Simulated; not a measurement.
Records of electronic-structure calculations.

## I(V) of Hf(0001) / 6.0 Å vacuum / Sc(0001)

The cell holds 19 atoms: 10 Hf and 9 Sc. Its edges and angles: a = 3.197 Å, b = 3.197 Å, c = 65.336 Å, α = 90.0°, β = 90.0°, γ = 120.0°. It derives from Hf and Sc. Regions: left lead, 10 atoms (10 Hf); right lead, 9 atoms (9 Sc). Vacuum lies along c.

```yaml
method: plane-wave DFT, PBEsol, PAW files; density and current solved under bias between two reservoirs (Landauer), atoms on ideal sites; PAW set soft_1 (and 1 further level or step)
program: unnamed code
settings_of_one_run: cutoff 420 eV, 7×7×1 k-mesh, Fermi-Dirac occupations, smearing width 0.1 eV, left face Hf(0001), right face Sc(0001), gap 6 A, plane to plane, PAW set soft 1
cost: 1 run, 22 min in all on 4 threads of Arm Neoverse V1, shared host (the runs of this entry)
notes: The program’s warnings: bands unlocked at the loops exit and xc potential rough in thin density. Spin-orbit coupling is left out, which matters for Hf.
conductance_at_0_v: 5.8e13 S/m²
current_density_at_minus_0p6_v: -2.48e13 A/m²
current_density_at_minus_0p3_v: -1.08e13 A/m²
current_density_at_0p3_v: 1.92e13 A/m²
current_density_at_0p6_v: 5.28e13 A/m²
voltage_drop_at_0p6_v: 0.509 V
```

The junction passes 5.3e13 A/m² at 0.6 V and has a conductance of 5.8e13 S/m² at 0 V. With 0.066 G0 per surface cell the junction lies between tunnelling and contact.

[Logs are printed without paths, hosts, clocks, repeated set-up lines and the standing remarks that a program may print on its own settings, such as how far it seeks lower states.]

[Hosts, paths, dates, database ids (printed as entryN), source tags and the programs' standing remarks are cut or masked in the printed files.]
